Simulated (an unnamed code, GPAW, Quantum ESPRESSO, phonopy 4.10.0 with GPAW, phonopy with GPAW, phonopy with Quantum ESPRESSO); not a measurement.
# Rb3TeBr (Pm-3m): converging finite-displacement phonons, part 2 of 2

Wanted: convergence of finite-displacement phonons of Rb3TeBr (Pm-3m).

Quantum ESPRESSO 7.5; DFT PBE, scalar-relativistic, plane waves, JTH PAW pseudopotentials (first level; the others are named where they enter).

So far, highest optical zone-centre mode (no LO-TO term) (cm⁻¹): step 5 (force constants by phonopy, Quantum ESPRESSO PBE (own cell)) 122; step 7 (force constants by phonopy, k mesh 5×5×5, PBE, phonopy 4.10.0 with GPAW) 119.

The structure was built from a prototype and need not be the compound's stable phase.

**8. The two compared: Quantum ESPRESSO PBE JTH PAW 40 (own cell) and GPAW PBE 500, k 5x5x5**

Both runs label their modes, so like is set beside like.

Numbers from this step:

| Item | Value |
| --- | --- |
| root-mean-square difference | 4.42 cm⁻¹ |
| largest difference | 7.19 cm⁻¹ |

Optical modes, paired by symmetry label. Frequencies side by side, by row:

```tsv
q (reciprocal lattice)	mode	Quantum ESPRESSO PBE JTH PAW 40 (own cell) (cm⁻¹)	GPAW PBE 500, k 5x5x5 (cm⁻¹)
0 0 0	1	-49.46	-42.27
0 0 0	2	-49.46	-42.27
0 0 0	3	-49.46	-42.27
0 0 0	4	-18.83	-23.46
0 0 0	5	-18.83	-23.46
0 0 0	6	-18.83	-23.46
0 0 0	10	43.18	43.27
0 0 0	11	43.18	43.27
0 0 0	12	43.18	43.27
0 0 0	13	121.6	119.4
0 0 0	14	121.6	119.4
0 0 0	15	121.6	119.4
```

The largest difference on the solved modes is 7.2 cm⁻¹, 5.9 % of the first level's highest frequency, on a mode that goes from 49i to 42i cm⁻¹.

**9. Forces on displaced atoms, k mesh 1×1×1**

File forces.py:

```python
import os
import numpy as np
from ase.io import read, write
from gpaw import GPAW, PW, FermiDirac
from glob import glob
from ase.parallel import parprint, world

def calculator(label):
    return GPAW(mode=PW(500), xc='PBE', kpts={'size': (1, 1, 1), 'gamma': True}, occupations=FermiDirac(0.01),
                convergence={'forces': 1e-4, 'density': 1e-7}, maxiter=200, txt=label + '.txt')

forces = []
for name in sorted(glob('POSCAR-*')):
    atoms = read(name, format='vasp')
    atoms.calc = calculator(name.replace('POSCAR', 'disp'))
    forces.append(atoms.get_forces())
    parprint(name, 'energy', round(atoms.get_potential_energy(), 6), 'eV  largest force', round(float(abs(forces[-1]).max()), 5), 'eV/A', flush=True)
if world.rank == 0:
    np.save('forces.npy', np.array(forces))
```

File POSCAR:

```
Br Te Rb
 1.0000000000000000
     6.9424413000000014    0.0000000000000000    0.0000000000000000
     0.0000000000000000    6.9424413000000014    0.0000000000000000
     0.0000000000000000    0.0000000000000000    6.9424413000000014
 Br  Te  Rb 
   1   1   3
Direct
  0.0000000000000000  0.0000000000000000  0.0000000000000000
  0.4999999999999999  0.4999999999999999  0.4999999999999999
  0.4999999999999999  0.4999999999999999  0.0000000000000000
  0.4999999999999999  0.0000000000000000  0.4999999999999999
  0.0000000000000000  0.4999999999999999  0.4999999999999999
```

File displace.py:

```python
import phonopy
from phonopy.interface.calculator import read_crystal_structure, write_supercells_with_displacements

cell, info = read_crystal_structure('POSCAR', interface_mode='vasp')
ph = phonopy.Phonopy(cell, supercell_matrix=[1, 1, 1], primitive_matrix='P')
ph.generate_displacements(distance=0.02)
write_supercells_with_displacements('vasp', ph.supercell, ph.supercells_with_displacements)
ph.save('phonopy_disp.yaml')
print(len(ph.supercells_with_displacements), 'displaced supercells of', len(ph.supercell), 'atoms')
```

Launch:

```console
$ python displace.py
$ mpirun -n 2 gpaw python forces.py
```

The log of the run:

```text
POSCAR-001 energy -10.469502 eV  largest force 0.00782 eV/A
POSCAR-002 energy -10.469384 eV  largest force 0.04166 eV/A
POSCAR-003 energy -10.469272 eV  largest force 0.03985 eV/A
```

The largest force components lie between 0.0078 and 0.042 eV/Å.

**10. Force constants by phonopy, k mesh 1×1×1**

File phonons.py:

```python
import numpy as np
import phonopy

ph = phonopy.load('phonopy_disp.yaml', produce_fc=False, is_nac=False)
f = np.load('forces.npy')
ph.forces = f - f.mean(axis=1, keepdims=True)
ph.produce_force_constants()
ph.symmetrize_force_constants()
ph.run_qpoints([[0, 0, 0]])
print('THz', np.round(ph.qpoints.frequencies[0], 3))
ph.set_irreps([0, 0, 0], degeneracy_tolerance=0.05)
ph.show_irreps()
```

Launch:

```console
$ python phonons.py
```

The log of the run:

```text
THz [-2.518 -2.518 -2.518 -2.04  -2.04  -2.04  -0.847 -0.847 -0.847 -0.
 -0.     0.     3.316  3.316  3.316]

-------------------------------
  Irreducible representations
-------------------------------
q-point: [0. 0. 0.]
Point group: m-3m
Point group at q-point: m-3m

Original rotation matrices:

     1         2         3         4         5         6
 --------  --------  --------  --------  --------  --------
  1  0  0  -1  0  0   0 -1  0   0  1  0  -1  0  0   1  0  0
  0  1  0   0 -1  0   1  0  0  -1  0  0   0 -1  0   0  1  0
  0  0  1   0  0 -1   0  0  1   0  0 -1   0  0  1   0  0 -1

     7         8         9        10        11        12
 --------  --------  --------  --------  --------  --------
[...]
13        14        15        16        17        18
 --------  --------  --------  --------  --------  --------
[...]
37        38        39        40        41        42
[...]
43        44        45        46        47        48
[...]
Transformation matrix:

 1.000  0.000  0.000
 0.000  1.000  0.000
[...]
C2        sgd       C3        S6        C4        S4
[...]
C3        S6        C2        sgd       C3        S6
[...]
C4        S4        C3        S6        C4        S4
[...]
C3        S6        C2        sgd       C3        S6
 --------  --------  --------  --------  --------  --------
[...]
C2        sgd       C3        S6        C4        S4
 --------  --------  --------  --------  --------  --------
[...]
0  0 -1   0  0  1   0  0 -1   0  0  1   0  0 -1   0  0  1
  0 -1  0   0  1  0  -1  0  0   1  0  0   0  1  0   0 -1  0

Character table:

  1 (  -2.518): T1u
    ( 3,   0.0) ( 3, 180.0) ( 1,   0.0) ( 1, 180.0) ( 1, 180.0) ( 1,   0.0)
    ( 1,   0.0) ( 1, 180.0) ( 1, 180.0) ( 1,   0.0) ( 1, 180.0) ( 1,   0.0)
    ( 1, 180.0) ( 1,   0.0) ( 1, 180.0) ( 1,   0.0) ( 0,   0.0) ( 0,   0.0)
[...]
4 (  -2.040): T2u
[...]
7 (  -0.847): T1u
[...]
10 (  -0.000): T1u
[...]
13 (   3.316): T1u
[...]
( 0,   0.0) ( 0,   0.0) ( 1, 180.0) ( 1,   0.0) ( 0,   0.0) ( 0,   0.0)
    ( 1, 180.0) ( 1,   0.0) ( 0,   0.0) ( 0,   0.0) ( 1,   0.0) ( 1, 180.0)
```

The highest optical mode goes from 122 cm⁻¹ in the first run to 111 cm⁻¹ in the same cell.

**11. The two compared: Quantum ESPRESSO PBE JTH PAW 40 (own cell) and GPAW PBE 500, k 1x1x1**

Worked out from the results:

```yaml
root_mean_square_difference: 47.01 cm⁻¹
largest_difference: 71.43 cm⁻¹
```

Optical modes, paired by symmetry label. Frequencies side by side, by row:

```tsv
q (reciprocal lattice)	mode	Quantum ESPRESSO PBE JTH PAW 40 (own cell) (cm⁻¹)	GPAW PBE 500, k 1x1x1 (cm⁻¹)
0 0 0	1	-49.46	-84
0 0 0	2	-49.46	-84
0 0 0	3	-49.46	-84
0 0 0	4	-18.83	-68.06
0 0 0	5	-18.83	-68.06
0 0 0	6	-18.83	-68.06
0 0 0	10	43.18	-28.25
0 0 0	11	43.18	-28.25
0 0 0	12	43.18	-28.25
0 0 0	13	121.6	110.6
0 0 0	14	121.6	110.6
0 0 0	15	121.6	110.6
```

The largest difference on the solved modes is 71.4 cm⁻¹, 59 % of the first level's highest frequency, on a mode that goes from 43 to 28i cm⁻¹.

**12. Displaced cells, k mesh 2×2×2**

forces.py, as its differences from that of step 9:

```diff
@@ -8,3 +8,3 @@
 def calculator(label):
-    return GPAW(mode=PW(500), xc='PBE', kpts={'size': (1, 1, 1), 'gamma': True}, occupations=FermiDirac(0.01),
+    return GPAW(mode=PW(500), xc='PBE', kpts={'size': (2, 2, 2), 'gamma': True}, occupations=FermiDirac(0.01),
                 convergence={'forces': 1e-4, 'density': 1e-7}, maxiter=200, txt=label + '.txt')
```

POSCAR is that of step 9.

displace.py is that of step 9.

Launch:

```console
$ python displace.py
$ mpirun -n 2 gpaw python forces.py
```

The log of the run:

```text
POSCAR-001 energy -12.80014 eV  largest force 0.0056 eV/A
POSCAR-002 energy -12.799608 eV  largest force 0.04899 eV/A
POSCAR-003 energy -12.799816 eV  largest force 0.04242 eV/A
```

The largest force components lie between 0.0056 and 0.049 eV/Å.

**13. From forces to phonons, k mesh 2×2×2**

phonons.py is that of step 10.

Launch:

```console
$ python phonons.py
```

The log of the run:

```text
THz [-1.315 -1.315 -1.315 -0.854 -0.854 -0.854 -0.    -0.    -0.     1.179
  1.179  1.179  3.553  3.553  3.553]

-------------------------------
  Irreducible representations
-------------------------------
q-point: [0. 0. 0.]
Point group: m-3m
Point group at q-point: m-3m

Original rotation matrices:

     1         2         3         4         5         6
 --------  --------  --------  --------  --------  --------
  1  0  0  -1  0  0   0 -1  0   0  1  0  -1  0  0   1  0  0
  0  1  0   0 -1  0   1  0  0  -1  0  0   0 -1  0   0  1  0
  0  0  1   0  0 -1   0  0  1   0  0 -1   0  0  1   0  0 -1

     7         8         9        10        11        12
 --------  --------  --------  --------  --------  --------
[...]
13        14        15        16        17        18
 --------  --------  --------  --------  --------  --------
[...]
37        38        39        40        41        42
[...]
43        44        45        46        47        48
[...]
Transformation matrix:

 1.000  0.000  0.000
 0.000  1.000  0.000
[...]
C2        sgd       C3        S6        C4        S4
[...]
C3        S6        C2        sgd       C3        S6
[...]
C4        S4        C3        S6        C4        S4
[...]
C3        S6        C2        sgd       C3        S6
 --------  --------  --------  --------  --------  --------
[...]
C2        sgd       C3        S6        C4        S4
 --------  --------  --------  --------  --------  --------
[...]
0  0 -1   0  0  1   0  0 -1   0  0  1   0  0 -1   0  0  1
  0 -1  0   0  1  0  -1  0  0   1  0  0   0  1  0   0 -1  0

Character table:

  1 (  -1.315): T1u
    ( 3,   0.0) ( 3, 180.0) ( 1,   0.0) ( 1, 180.0) ( 1, 180.0) ( 1,   0.0)
    ( 1,   0.0) ( 1, 180.0) ( 1, 180.0) ( 1,   0.0) ( 1, 180.0) ( 1,   0.0)
    ( 1, 180.0) ( 1,   0.0) ( 1, 180.0) ( 1,   0.0) ( 0,   0.0) ( 0,   0.0)
[...]
4 (  -0.854): T2u
[...]
7 (  -0.000): T1u
[...]
10 (   1.179): T1u
[...]
13 (   3.553): T1u
[...]
( 0,   0.0) ( 0,   0.0) ( 1, 180.0) ( 1,   0.0) ( 0,   0.0) ( 0,   0.0)
    ( 1, 180.0) ( 1,   0.0) ( 0,   0.0) ( 0,   0.0) ( 1,   0.0) ( 1, 180.0)
```

The highest optical mode goes from 122 cm⁻¹ in the first run to 118 cm⁻¹ in the same cell.

**14. The two compared: Quantum ESPRESSO PBE JTH PAW 40 (own cell) and GPAW PBE 500, k 2x2x2**

Worked out from the results:

```yaml
root_mean_square_difference: 6.1 cm⁻¹
largest_difference: 9.64 cm⁻¹
```

Optical modes, paired by symmetry label. Frequencies side by side, by row:

```tsv
q (reciprocal lattice)	mode	Quantum ESPRESSO PBE JTH PAW 40 (own cell) (cm⁻¹)	GPAW PBE 500, k 2x2x2 (cm⁻¹)
0 0 0	1	-49.46	-43.85
0 0 0	2	-49.46	-43.85
0 0 0	3	-49.46	-43.85
0 0 0	4	-18.83	-28.47
0 0 0	5	-18.83	-28.47
0 0 0	6	-18.83	-28.47
0 0 0	10	43.18	39.34
0 0 0	11	43.18	39.34
0 0 0	12	43.18	39.34
0 0 0	13	121.6	118.5
0 0 0	14	121.6	118.5
0 0 0	15	121.6	118.5
```

The largest difference on the solved modes is 9.6 cm⁻¹, 7.9 % of the first level's highest frequency, on a mode that goes from 19i to 28i cm⁻¹.

**15. Forces on displaced atoms, k mesh 3×3×3**

forces.py, as its differences from that of step 12:

```diff
@@ -8,3 +8,3 @@
 def calculator(label):
-    return GPAW(mode=PW(500), xc='PBE', kpts={'size': (2, 2, 2), 'gamma': True}, occupations=FermiDirac(0.01),
+    return GPAW(mode=PW(500), xc='PBE', kpts={'size': (3, 3, 3), 'gamma': True}, occupations=FermiDirac(0.01),
                 convergence={'forces': 1e-4, 'density': 1e-7}, maxiter=200, txt=label + '.txt')
```

POSCAR is that of step 12.

displace.py is that of step 12.

Launch:

```console
$ python displace.py
$ mpirun -n 2 gpaw python forces.py
```

The log of the run:

```text
POSCAR-001 energy -12.880578 eV  largest force 0.00557 eV/A
POSCAR-002 energy -12.880013 eV  largest force 0.05227 eV/A
POSCAR-003 energy -12.880246 eV  largest force 0.04256 eV/A
```

The largest force components lie between 0.0056 and 0.052 eV/Å.

**16. Force constants by phonopy, k mesh 3×3×3**

phonons.py is that of step 13.

Launch:

```console
$ python phonons.py
```

The log of the run:

```text
THz [-1.272 -1.272 -1.272 -0.722 -0.722 -0.722 -0.    -0.     0.     1.284
  1.284  1.284  3.575  3.575  3.575]

-------------------------------
  Irreducible representations
-------------------------------
q-point: [0. 0. 0.]
Point group: m-3m
Point group at q-point: m-3m

Original rotation matrices:

     1         2         3         4         5         6
 --------  --------  --------  --------  --------  --------
  1  0  0  -1  0  0   0 -1  0   0  1  0  -1  0  0   1  0  0
  0  1  0   0 -1  0   1  0  0  -1  0  0   0 -1  0   0  1  0
  0  0  1   0  0 -1   0  0  1   0  0 -1   0  0  1   0  0 -1

     7         8         9        10        11        12
 --------  --------  --------  --------  --------  --------
[...]
13        14        15        16        17        18
 --------  --------  --------  --------  --------  --------
[...]
37        38        39        40        41        42
[...]
43        44        45        46        47        48
[...]
Transformation matrix:

 1.000  0.000  0.000
 0.000  1.000  0.000
[...]
C2        sgd       C3        S6        C4        S4
[...]
C3        S6        C2        sgd       C3        S6
[...]
C4        S4        C3        S6        C4        S4
[...]
C3        S6        C2        sgd       C3        S6
 --------  --------  --------  --------  --------  --------
[...]
C2        sgd       C3        S6        C4        S4
 --------  --------  --------  --------  --------  --------
[...]
0  0 -1   0  0  1   0  0 -1   0  0  1   0  0 -1   0  0  1
  0 -1  0   0  1  0  -1  0  0   1  0  0   0  1  0   0 -1  0

Character table:

  1 (  -1.272): T1u
    ( 3,   0.0) ( 3, 180.0) ( 1,   0.0) ( 1, 180.0) ( 1, 180.0) ( 1,   0.0)
    ( 1,   0.0) ( 1, 180.0) ( 1, 180.0) ( 1,   0.0) ( 1, 180.0) ( 1,   0.0)
    ( 1, 180.0) ( 1,   0.0) ( 1, 180.0) ( 1,   0.0) ( 0,   0.0) ( 0,   0.0)
[...]
4 (  -0.722): T2u
[...]
7 (  -0.000): T1u
[...]
10 (   1.284): T1u
[...]
13 (   3.575): T1u
[...]
( 0,   0.0) ( 0,   0.0) ( 1, 180.0) ( 1,   0.0) ( 0,   0.0) ( 0,   0.0)
    ( 1, 180.0) ( 1,   0.0) ( 0,   0.0) ( 0,   0.0) ( 1,   0.0) ( 1, 180.0)
```

The highest optical mode goes from 121.6 cm⁻¹ in the first run to 119.2 cm⁻¹ in the same cell.

**17. Side by side: Quantum ESPRESSO PBE JTH PAW 40 (own cell) and GPAW PBE 500, k 3x3x3**

Worked out from the results:

```
root-mean-square difference : 4.55 cm⁻¹
largest difference          : 7.04 cm⁻¹
```

Optical modes, paired by symmetry label. Frequencies side by side, by row:

```tsv
q (reciprocal lattice)	mode	Quantum ESPRESSO PBE JTH PAW 40 (own cell) (cm⁻¹)	GPAW PBE 500, k 3x3x3 (cm⁻¹)
0 0 0	1	-49.46	-42.42
0 0 0	2	-49.46	-42.42
0 0 0	3	-49.46	-42.42
0 0 0	4	-18.83	-24.08
0 0 0	5	-18.83	-24.08
0 0 0	6	-18.83	-24.08
0 0 0	10	43.18	42.84
0 0 0	11	43.18	42.84
0 0 0	12	43.18	42.84
0 0 0	13	121.6	119.2
0 0 0	14	121.6	119.2
0 0 0	15	121.6	119.2
```

The largest difference on the solved modes is 7.0 cm⁻¹, 5.8 % of the first level's highest frequency, on a mode that goes from 49i to 42i cm⁻¹.

**18. Displaced cells, k mesh 4×4×4**

forces.py, as its differences from that of step 15:

```diff
@@ -8,3 +8,3 @@
 def calculator(label):
-    return GPAW(mode=PW(500), xc='PBE', kpts={'size': (3, 3, 3), 'gamma': True}, occupations=FermiDirac(0.01),
+    return GPAW(mode=PW(500), xc='PBE', kpts={'size': (4, 4, 4), 'gamma': True}, occupations=FermiDirac(0.01),
                 convergence={'forces': 1e-4, 'density': 1e-7}, maxiter=200, txt=label + '.txt')
```

POSCAR is that of step 15.

displace.py is that of step 15.

Launch:

```console
$ python displace.py
$ mpirun -n 2 gpaw python forces.py
```

The log of the run:

```text
POSCAR-001 energy -12.887268 eV  largest force 0.00556 eV/A
POSCAR-002 energy -12.886699 eV  largest force 0.05266 eV/A
POSCAR-003 energy -12.886935 eV  largest force 0.04257 eV/A
```

The largest force components lie between 0.0056 and 0.053 eV/Å.

**19. From forces to phonons, k mesh 4×4×4**

phonons.py is that of step 16.

Launch:

```console
$ python phonons.py
```

The log of the run:

```text
THz [-1.268 -1.268 -1.268 -0.706 -0.706 -0.706 -0.     0.     0.     1.296
  1.296  1.296  3.578  3.578  3.578]

-------------------------------
  Irreducible representations
-------------------------------
q-point: [0. 0. 0.]
Point group: m-3m
Point group at q-point: m-3m

Original rotation matrices:

     1         2         3         4         5         6
 --------  --------  --------  --------  --------  --------
  1  0  0  -1  0  0   0 -1  0   0  1  0  -1  0  0   1  0  0
  0  1  0   0 -1  0   1  0  0  -1  0  0   0 -1  0   0  1  0
  0  0  1   0  0 -1   0  0  1   0  0 -1   0  0  1   0  0 -1

     7         8         9        10        11        12
 --------  --------  --------  --------  --------  --------
[...]
13        14        15        16        17        18
 --------  --------  --------  --------  --------  --------
[...]
37        38        39        40        41        42
[...]
43        44        45        46        47        48
[...]
Transformation matrix:

 1.000  0.000  0.000
 0.000  1.000  0.000
[...]
C2        sgd       C3        S6        C4        S4
[...]
C3        S6        C2        sgd       C3        S6
[...]
C4        S4        C3        S6        C4        S4
[...]
C3        S6        C2        sgd       C3        S6
 --------  --------  --------  --------  --------  --------
[...]
C2        sgd       C3        S6        C4        S4
 --------  --------  --------  --------  --------  --------
[...]
0  0 -1   0  0  1   0  0 -1   0  0  1   0  0 -1   0  0  1
  0 -1  0   0  1  0  -1  0  0   1  0  0   0  1  0   0 -1  0

Character table:

  1 (  -1.268): T1u
    ( 3,   0.0) ( 3, 180.0) ( 1,   0.0) ( 1, 180.0) ( 1, 180.0) ( 1,   0.0)
    ( 1,   0.0) ( 1, 180.0) ( 1, 180.0) ( 1,   0.0) ( 1, 180.0) ( 1,   0.0)
    ( 1, 180.0) ( 1,   0.0) ( 1, 180.0) ( 1,   0.0) ( 0,   0.0) ( 0,   0.0)
[...]
4 (  -0.706): T2u
[...]
7 (  -0.000): T1u
[...]
10 (   1.296): T1u
[...]
13 (   3.578): T1u
[...]
( 0,   0.0) ( 0,   0.0) ( 1, 180.0) ( 1,   0.0) ( 0,   0.0) ( 0,   0.0)
    ( 1, 180.0) ( 1,   0.0) ( 0,   0.0) ( 0,   0.0) ( 1,   0.0) ( 1, 180.0)
```

The highest optical mode goes from 121.6 cm⁻¹ in the first run to 119.3 cm⁻¹ in the same cell.

**20. The two compared: Quantum ESPRESSO PBE JTH PAW 40 (own cell) and GPAW PBE 500, k 4x4x4**

Numbers from this step:

```
root-mean-square difference : 4.43 cm⁻¹
largest difference          : 7.17 cm⁻¹
```

Optical modes, paired by symmetry label. Frequencies side by side, by row:

```tsv
q (reciprocal lattice)	mode	Quantum ESPRESSO PBE JTH PAW 40 (own cell) (cm⁻¹)	GPAW PBE 500, k 4x4x4 (cm⁻¹)
0 0 0	1	-49.46	-42.29
0 0 0	2	-49.46	-42.29
0 0 0	3	-49.46	-42.29
0 0 0	4	-18.83	-23.54
0 0 0	5	-18.83	-23.54
0 0 0	6	-18.83	-23.54
0 0 0	10	43.18	43.22
0 0 0	11	43.18	43.22
0 0 0	12	43.18	43.22
0 0 0	13	121.6	119.3
0 0 0	14	121.6	119.3
0 0 0	15	121.6	119.3
```

The largest difference on the solved modes is 7.2 cm⁻¹, 5.9 % of the first level's highest frequency, on a mode that goes from 49i to 42i cm⁻¹.

**21. All levels side by side**

Results are set side by side.

Optical modes at the zone centre, no LO-TO term. Levels:

```tsv
level	volume (Å³/atom)	highest (cm⁻¹)	median (cm⁻¹)	lowest optical (cm⁻¹)	imaginary modes
Quantum ESPRESSO PBE JTH PAW 40 (own cell)	66.92	121.6	12.2	-49.5	6
GPAW PBE 500, k 5x5x5	66.92	119.4	9.9	-42.3	6
GPAW PBE 500, k 1x1x1	66.92	110.6	-48.2	-84	9
GPAW PBE 500, k 2x2x2	66.92	118.5	5.4	-43.9	6
GPAW PBE 500, k 3x3x3	66.92	119.2	9.4	-42.4	6
GPAW PBE 500, k 4x4x4	66.92	119.3	9.8	-42.3	6
```

The highest mode spans 110.6 to 121.6 cm⁻¹ over the rows.

**22. What came out**

* space group after relaxation: Pm-3m
* highest and lowest optical mode, Quantum ESPRESSO PBE JTH PAW 40 (own cell): 122 and -50 cm⁻¹
* highest and lowest optical mode, GPAW PBE 500, k 5x5x5: 119 and -42 cm⁻¹
* highest and lowest optical mode, GPAW PBE 500, k 1x1x1: 111 and -84 cm⁻¹
* highest and lowest optical mode, GPAW PBE 500, k 2x2x2: 118 and -44 cm⁻¹
* highest and lowest optical mode, GPAW PBE 500, k 3x3x3: 119 and -42 cm⁻¹
* highest and lowest optical mode, GPAW PBE 500, k 4x4x4: 119 and -42 cm⁻¹
* highest optical zone-centre mode (no LO-TO term) (first level): 121.6 cm⁻¹

What this shows: Beside k 5x5x5, k 3x3x3 and k 4x4x4 hold all modes within the tolerance of 1 cm⁻¹, while k 1x1x1 moves one by 71.5 cm⁻¹. Against the plane-wave reference k 5x5x5 misses by 3.6 % of its highest frequency (root mean square), an offset that the series doesn't resolve (program, basis, potentials). With Quantum ESPRESSO PBE the optical modes of Rb3TeBr at the zone centre run from 49i to 122 cm⁻¹, so the structure is a saddle point at this level. Without the LO-TO term the highest polar mode is the transverse one. Every level has imaginary modes at the zone centre, so this structure is a saddle point. All members share one cell. These are harmonic frequencies at zero temperature: anharmonic shifts and linewidths and thermal expansion are left out. Spin-orbit coupling is left out, which can matter for the heavy elements here. The structure is a hypothetical one, built on a prototype.

[Host names and launcher messages were left out of these logs when they were recorded.]

[Logs are printed without paths, hosts, clocks, repeated set-up lines and the standing remarks that a program may print on its own settings, such as how far it seeks lower states.]

[Hosts, paths, dates, database ids (printed as entryN), source tags and the programs' standing remarks are cut or masked in the printed files.]
